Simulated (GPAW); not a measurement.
**A Nb chain with two Sn atoms in line: relaxation, then transmission at several levels**

How well does a Nb chain with two Sn atoms in line conduct once its atoms have relaxed, and how much do cheaper levels lose?

Calculated with GPAW 26.7.0; GPAW LCAO, PAW setups; relaxation of the junction within the symmetry of its start, lead ends held, in the first sound run; inputs show where later runs differ.

Most raw output is cut from this account.

## (1) Starting point

The cell holds 18 atoms: 16 Nb and 2 Sn. Cell: a = 9.000 Å, b = 9.000 Å, c = 43.035 Å, α = 90.0°, β = 90.0°, γ = 90.0°. Regions: left lead, 8 atoms (8 Nb); channel, 2 atoms (2 Sn); right lead, 8 atoms (8 Nb). Vacuum lies along a and b. The structure is stacked along c, and the current runs across the ab planes.

## (2) Relaxing the atoms

Transmission follows bond lengths closely, so the atoms between the held lead ends are relaxed first, within whatever symmetry the start has.

run.py reads:

```python
import json
from ase import Atoms
from ase.constraints import FixAtoms
from ase.optimize import BFGS
from gpaw import GPAW, FermiDirac

device = Atoms(
    ['Nb', 'Nb', 'Nb', 'Nb', 'Nb', 'Nb', 'Nb', 'Nb', 'Sn', 'Sn', 'Nb', 'Nb', 'Nb', 'Nb', 'Nb', 'Nb', 'Nb', 'Nb'],
    positions=[
        [4.50000, 4.50000, 1.17500],
        [4.50000, 4.50000, 3.52500],
        [4.50000, 4.50000, 5.87500],
        [4.50000, 4.50000, 8.22500],
        [4.50000, 4.50000, 10.57500],
        [4.50000, 4.50000, 12.92500],
        [4.50000, 4.50000, 15.27500],
        [4.50000, 4.50000, 17.62500],
        [4.50000, 4.50000, 20.14260],
        [4.50000, 4.50000, 22.89260],
        [4.50000, 4.50000, 25.41020],
        [4.50000, 4.50000, 27.76020],
        [4.50000, 4.50000, 30.11020],
        [4.50000, 4.50000, 32.46020],
        [4.50000, 4.50000, 34.81020],
        [4.50000, 4.50000, 37.16020],
        [4.50000, 4.50000, 39.51020],
        [4.50000, 4.50000, 41.86020]],
    cell=[[9.0, 0.0, 0.0], [0.0, 9.0, 0.0], [0.0, 0.0, 43.0352]],
    pbc=True)

device.set_constraint(FixAtoms([0, 1, 2, 3, 4, 5, 6, 11, 12, 13, 14, 15, 16, 17]))
device.calc = GPAW(mode='lcao', basis='dzp', xc='PBE', h=0.18,
                   kpts={'size': (1, 1, 2), 'gamma': True},
                   symmetry={'tolerance': 1e-3, 'extra_ids': [1, 1, 1, 1, 1, 1, 1, 0, 0, 0, 0, 1, 1, 1, 1, 1, 1, 1]},
                   occupations=FermiDirac(0.1), maxiter=250,
                   mixer=dict(beta=0.1, nmaxold=8, weight=100.0),
                   convergence=dict(density=0.0001), txt='relax.txt')
path = []
opt = BFGS(device, maxstep=0.15)
opt.attach(lambda: path.append((device.get_potential_energy(), device.positions.tolist(), device.get_forces().tolist())))
relaxed = bool(opt.run(fmax=0.05, steps=50))
json.dump(dict(relaxed=relaxed, path=path, positions=device.positions.tolist(), moments=device.get_magnetic_moments().tolist(),
               forces=device.get_forces(apply_constraint=False).tolist()), open('result.json', 'w'))
```

Command:

```sh
$ OMP_NUM_THREADS=1 OPENBLAS_NUM_THREADS=1 python run.py
```

It took 25 min on 1 thread of Arm Neoverse V1, shared host; peak memory 2.3 GiB.

Step by step:

```
step  energy less that of the first step (eV)  largest force (eV/Å)
   1                                   0.0000                3.5600
   2                                  -0.4378                2.5669
   3                                  -0.8424                0.5668
   4                                  -0.8565                0.4749
   5                                  -0.8702                0.0762
   6                                  -0.8702                0.0600
   7                                  -0.8672                0.2356
   8                                  -0.8700                0.0478
```

The atoms that moved most (Å):

```
atom     dx     dy      dz  length
 Nb8  0.000  0.000  -0.190   0.190
Nb11  0.000  0.000   0.190   0.190
 Sn9  0.000  0.000   0.063   0.063
Sn10  0.000  0.000  -0.063   0.063
```

The relaxation lowered the energy of the cell by 0.870 eV (energies extrapolated to zero smearing; the optimiser's log prints free energies). The largest force left on a free atom is 0.048 eV/Å.

## (3) GPAW, dzp

The script solves lead and junction separately, takes H and S in the orbital basis, and joins semi-infinite leads through their self-energies; the dzp basis is the working standard.

This step: GPAW LCAO, PAW setups; Landauer transmission from Green's functions with principal layers (ASE), zero bias (GPAW 26.7.0).

run.py reads:

```python
import json
import numpy as np
from ase import Atoms
from ase.transport.calculators import TransportCalculator
from gpaw import GPAW, FermiDirac
from gpaw.lcao.tools import get_lcao_hamiltonian
from scipy.linalg import eigh

# The junction with lead layers at both ends, along the third cell vector
device = Atoms(
    ['Nb', 'Nb', 'Nb', 'Nb', 'Nb', 'Nb', 'Nb', 'Nb', 'Sn', 'Sn', 'Nb', 'Nb', 'Nb', 'Nb', 'Nb', 'Nb', 'Nb', 'Nb'],
    positions=[
        [4.50000, 4.50000, 1.17500],
        [4.50000, 4.50000, 3.52500],
        [4.50000, 4.50000, 5.87500],
        [4.50000, 4.50000, 8.22500],
        [4.50000, 4.50000, 10.57500],
        [4.50000, 4.50000, 12.92500],
        [4.50000, 4.50000, 15.27500],
        [4.50000, 4.50000, 17.43530],
        [4.50000, 4.50000, 20.20589],
        [4.50000, 4.50000, 22.82931],
        [4.50000, 4.50000, 25.59990],
        [4.50000, 4.50000, 27.76020],
        [4.50000, 4.50000, 30.11020],
        [4.50000, 4.50000, 32.46020],
        [4.50000, 4.50000, 34.81020],
        [4.50000, 4.50000, 37.16020],
        [4.50000, 4.50000, 39.51020],
        [4.50000, 4.50000, 41.86020]],
    cell=[[9.0, 0.0, 0.0], [0.0, 9.0, 0.0], [0.0, 0.0, 43.0352]],
    pbc=True)

# One principal layer of the lead: the first 5 atoms of the device
lead = Atoms(
    ['Nb', 'Nb', 'Nb', 'Nb', 'Nb'],
    positions=[
        [4.50000, 4.50000, 1.17500],
        [4.50000, 4.50000, 3.52500],
        [4.50000, 4.50000, 5.87500],
        [4.50000, 4.50000, 8.22500],
        [4.50000, 4.50000, 10.57500]],
    cell=[[9.0, 0.0, 0.0], [0.0, 9.0, 0.0], [0.0, 0.0, 11.75]],
    pbc=True)

settings = dict(mode='lcao', basis='dzp', xc='PBE', h=0.2,
                occupations=FermiDirac(0.1), maxiter=250,
                mixer=dict(beta=0.1, nmaxold=8, weight=100.0),
                convergence=dict(density=0.0001))
energies = np.arange(-2, 2 + 1e-9, 0.025)
eta = 0.0001
n1, n2 = 1, 1
# k and -k transmit alike, so half of the mesh across the current serves
mesh = [(i, j) for i in range(n1) for j in range(n2) if (i, j) <= (-i % n1, -j % n2)]
weights = np.array([1 if (i, j) == (-i % n1, -j % n2) else 2 for i, j in mesh]) / (n1 * n2)

# [... helper functions left out ...]
fermi_lead = ground_state(lead, (1, 1, 10), 'lead.txt')
fermi_device = ground_state(device, (1, 1, 2), 'device.txt')
# [... loop over the mesh left out, but for ...]
        # Shift the lead onto the potential of the device's first layer
        shift = ((H[:, 0, 0] - H0[:, 0, 0]) / S0[0, 0]).real.mean()
# [...]
kT = 8.617333e-5 * 300
bias = [0.1, 0.2, 0.5, 1.0, 1.5, 2.0]
# [... integrals and printing left out ...]
```

It took 6 min on 1 thread; peak memory 1.7 GiB.

This step gave:

| Item | Value |
| --- | --- |
| conductance | 1.194 G₀ |
| thermopower | 15.03 μV/K |
| largest coupling past the next principal layer | 3.08e-7 eV |
| largest misfit of the first principal layer | 0.03189 eV |
| shift that aligns the lead | 0.004836 eV |
| basis functions of the junction | 510 |
| basis functions of a principal layer | 145 |
| transmission at the Fermi level (one spin) | 1.178 |

One spin. Table of transmission, zone mean by energy, zero at the Fermi level:

```
energy (eV)  transmission, zone mean
     -2.000                    0.994
     -1.900                    0.980
     -1.800                    0.960
     -1.700                    0.937
     -1.600                    0.913
     -1.500                    0.892
     -1.400                    0.492
     -1.300                    0.432
     -1.200                    0.430
     -1.100                    0.410
     -1.000                    0.384
     -0.900                    0.415
     -0.800                    0.450
     -0.700                    0.525
     -0.600                    0.687
     -0.500                     1.07
     -0.400                     1.80
     -0.300                     2.37
     -0.200                     2.00
     -0.100                     1.49
      0.000                     1.18
      0.100                     1.00
      0.200                    0.901
      0.300                    0.859
      0.400                    0.847
      0.500                    0.868
      0.600                    0.915
      0.700                     1.01
      0.800                     1.17
      0.900                     1.43
      1.000                     1.82
      1.100                     2.29
      1.200                     2.52
      1.300                     2.18
      1.400                     1.61
      1.500                     1.20
      1.600                    0.994
      1.700                    0.653
      1.800                    0.683
      1.900                    0.714
      2.000                    0.746
```

Not self-consistent under bias; the bias window is split evenly. Current through one cell, from the zero-bias transmission against bias:

```
bias (V)  current through one cell, from the zero-bias transmission (μA)
   0.100                                                            9.29
   0.200                                                            18.9
   0.500                                                            51.3
   1.000                                                             104
   1.500                                                             136
   2.000                                                             171
```

Table of transmission of the three most open eigenchannels by energy, zero at the Fermi level:

```
energy (eV)  channel 1  channel 2  channel 3
     -2.000      0.991    0.00154    0.00154
     -1.800      0.956    0.00212    0.00212
     -1.600      0.907    0.00320    0.00320
     -1.400      0.482    0.00505    0.00505
     -1.200      0.413    0.00869    0.00869
     -1.000      0.367    0.00845    0.00845
     -0.800      0.360     0.0449     0.0449
     -0.600      0.367      0.160      0.160
     -0.400      0.711      0.711      0.374
     -0.200      0.814      0.814      0.374
      0.000      0.400      0.400      0.379
      0.200      0.390      0.255      0.255
      0.400      0.416      0.215      0.215
      0.600      0.440      0.238      0.238
      0.800      0.466      0.354      0.354
      1.000      0.661      0.661      0.496
      1.200      0.996      0.996      0.532
      1.400      0.575      0.516      0.516
      1.600      0.625      0.185      0.185
      1.800      0.683     2.7e-6     3.9e-9
      2.000      0.746     9.1e-6    3.3e-11
```

Couplings past the next layer reach 3.1e-7 eV, small enough to drop; the matrix elements of the cell's first layer differ from the bulk lead's by up to 0.032 eV. That layer keeps its own values in the calculation, and only beyond it is the lead taken as perfect. The Fermi levels of lead and junction count from different zeros of potential, one for each periodic cell; with both set to zero, the small remaining shift is what aligns them. By hand: G = 1.194 × 77.48 μS = 92.5 μS, a resistance of 10.8 kΩ; at 0.1 V a linear junction would pass 9.25 μA, and the integral over the bias window gives 9.29 μA. Mott's formula, S = -(π²/3)(k_B²T/e) d ln T/dE, has the prefactor 7.33 μV/K·eV at 300 K; T = 1.241 at -0.025 eV and 1.124 at 0.025 eV give a slope of -1.99 per eV and S = 14.6 μV/K, beside 15.0 μV/K from the thermal integral, which interpolates the same grid.

## (4) Single-zeta polarised basis

The second zeta is dropped, the polarisation orbitals stay.

Edit run.py of step 3 so:

```diff
@@ -45,3 +45,3 @@
 
-settings = dict(mode='lcao', basis='dzp', xc='PBE', h=0.2,
+settings = dict(mode='lcao', basis='szp(dzp)', xc='PBE', h=0.2,
                 occupations=FermiDirac(0.1), maxiter=250,
```

It took 3.6 min on 1 thread; peak memory 1.6 GiB.

This step gave:

* conductance: 1.274 G₀
* thermopower: 17.15 μV/K
* largest coupling past the next principal layer: 3.00e-7 eV
* largest misfit of the first principal layer: 0.02671 eV
* shift that aligns the lead: 0.001131 eV
* basis functions of the junction: 284
* basis functions of a principal layer: 80
* transmission at the Fermi level (one spin): 1.255

One spin. Table of transmission, zone mean by energy, zero at the Fermi level:

```
energy (eV)  transmission, zone mean
     -2.000                     1.00
     -1.800                    0.995
     -1.600                    0.971
     -1.400                    0.930
     -1.200                    0.485
     -1.000                    0.415
     -0.800                    0.439
     -0.600                    0.604
     -0.400                     1.46
     -0.250                     2.38
     -0.200                     2.21
      0.000                     1.25
      0.200                    0.926
      0.400                    0.855
      0.600                    0.918
      0.800                     1.13
      1.000                     1.63
      1.200                     2.43
      1.275                     2.55
      1.400                     2.18
      1.600                     1.36
      1.800                     1.03
      2.000                    0.723
```

Not self-consistent under bias; the bias window is split evenly. Current through one cell, from the zero-bias transmission against bias:

```
bias (V)  current through one cell, from the zero-bias transmission (μA)
   0.100                                                            9.93
   0.200                                                            20.2
   0.500                                                            54.8
   1.000                                                             104
   1.500                                                             134
   2.000                                                             168
```

The transmission of the three most open eigenchannels by energy, zero at the Fermi level:

```
energy (eV)  channel 1  channel 2  channel 3
     -2.000      0.999    0.00150    0.00150
     -1.900      0.997    0.00167    0.00167
     -1.800      0.991    0.00194    0.00194
     -1.700      0.980    0.00233    0.00233
     -1.600      0.965    0.00285    0.00285
     -1.500      0.946    0.00352    0.00352
     -1.400      0.922    0.00441    0.00441
     -1.300      0.780    0.00565    0.00565
     -1.200      0.470    0.00744    0.00744
     -1.100      0.409     0.0102     0.0102
     -1.000      0.386     0.0147     0.0147
     -0.900      0.374     0.0224     0.0224
     -0.800      0.366     0.0363     0.0363
     -0.700      0.361     0.0634     0.0634
     -0.600      0.363      0.121      0.121
     -0.500      0.369      0.250      0.250
     -0.400      0.542      0.542      0.377
     -0.300      0.941      0.941      0.384
     -0.200      0.910      0.910      0.388
     -0.100      0.626      0.626      0.391
      0.000      0.431      0.431      0.392
      0.100      0.395      0.323      0.323
      0.200      0.400      0.263      0.263
      0.300      0.408      0.231      0.231
      0.400      0.419      0.218      0.218
      0.500      0.432      0.220      0.220
      0.600      0.446      0.236      0.236
      0.700      0.461      0.270      0.270
      0.800      0.476      0.329      0.329
      0.900      0.491      0.422      0.422
      1.000      0.563      0.563      0.507
      1.100      0.756      0.756      0.523
      1.200      0.946      0.946      0.539
      1.300      0.984      0.984      0.556
      1.400      0.804      0.804      0.573
      1.500      0.593      0.560      0.560
      1.600      0.613      0.374      0.374
      1.700      0.637      0.256      0.256
      1.800      0.663      0.185      0.185
      1.900      0.692      0.156      0.156
      2.000      0.723     6.0e-6    3.8e-10
```

The conductance, 1.27 G₀, lies 6.7 % above that of the dzp run.

## (5) Minimal basis

The minimal basis is the cheapest rung: no second zeta and no polarisation.

Edit run.py of step 4 so:

```diff
@@ -45,3 +45,3 @@
 
-settings = dict(mode='lcao', basis='szp(dzp)', xc='PBE', h=0.2,
+settings = dict(mode='lcao', basis='sz(dzp)', xc='PBE', h=0.2,
                 occupations=FermiDirac(0.1), maxiter=250,
```

The job ended after 2.7 min (1 thread; peak memory 1.5 GiB).

Numbers from this step:

```
conductance                                    : 1.276 G₀
largest coupling past the next principal layer : 2.93e-7 eV
largest misfit of the first principal layer    : 0.02561 eV
shift that aligns the lead                     : -0.002436 eV
basis functions of the junction                : 226
basis functions of a principal layer           : 65
transmission at the Fermi level (one spin)     : 1.259
```

The conductance, 1.28 G₀, lies 6.9 % above that of the dzp run.

## (6) revPBE in the dzp basis: xc = "revPBE"

Back in the dzp basis, the functional changes from PBE to revPBE, to set the spread between functionals beside that between bases.

Edit run.py of step 5 so:

```diff
@@ -45,3 +45,3 @@
 
-settings = dict(mode='lcao', basis='sz(dzp)', xc='PBE', h=0.2,
+settings = dict(mode='lcao', basis='dzp', xc='revPBE', h=0.2,
                 occupations=FermiDirac(0.1), maxiter=250,
```

Elapsed: 6.5 min, on 1 thread; peak memory 1.7 GiB.

This step gave:

| Item | Value |
| --- | --- |
| conductance | 1.180 G₀ |
| thermopower | 15.43 μV/K |
| largest coupling past the next principal layer | 3.45e-7 eV |
| largest misfit of the first principal layer | 0.03142 eV |
| shift that aligns the lead | 0.002803 eV |
| basis functions of the junction | 510 |
| basis functions of a principal layer | 145 |
| transmission at the Fermi level (one spin) | 1.164 |

One spin. Transmission, zone mean against energy, zero at the Fermi level:

```
energy (eV)  transmission, zone mean
     -2.000                    0.994
     -1.900                    0.979
     -1.800                    0.959
     -1.700                    0.936
     -1.600                    0.912
     -1.500                    0.889
     -1.400                    0.562
     -1.300                    0.417
     -1.200                    0.429
     -1.100                    0.408
     -1.000                    0.400
     -0.900                    0.412
     -0.800                    0.446
     -0.700                    0.520
     -0.600                    0.679
     -0.500                     1.04
     -0.400                     1.77
     -0.300                     2.36
     -0.200                     2.00
     -0.100                     1.49
      0.000                     1.16
      0.100                    0.985
      0.200                    0.888
      0.300                    0.841
      0.400                    0.830
      0.500                    0.850
      0.600                    0.902
      0.700                    0.995
      0.800                     1.15
      0.900                     1.40
      1.000                     1.77
      1.100                     2.24
      1.200                     2.51
      1.300                     2.23
      1.400                     1.66
      1.500                     1.24
      1.600                     1.01
      1.700                    0.754
      1.800                    0.668
      1.900                    0.699
      2.000                    0.731
```

The conductance, 1.18 G₀, lies 1.2 % below that of the dzp run.

(Part 1 of 2 ends here.)

[Logs are printed without paths, hosts, clocks, repeated set-up lines and the standing remarks that a program may print on its own settings, such as how far it seeks lower states.]

[Hosts, paths, dates, database ids (printed as entryN), source tags and the programs' standing remarks are cut or masked in the printed files.]
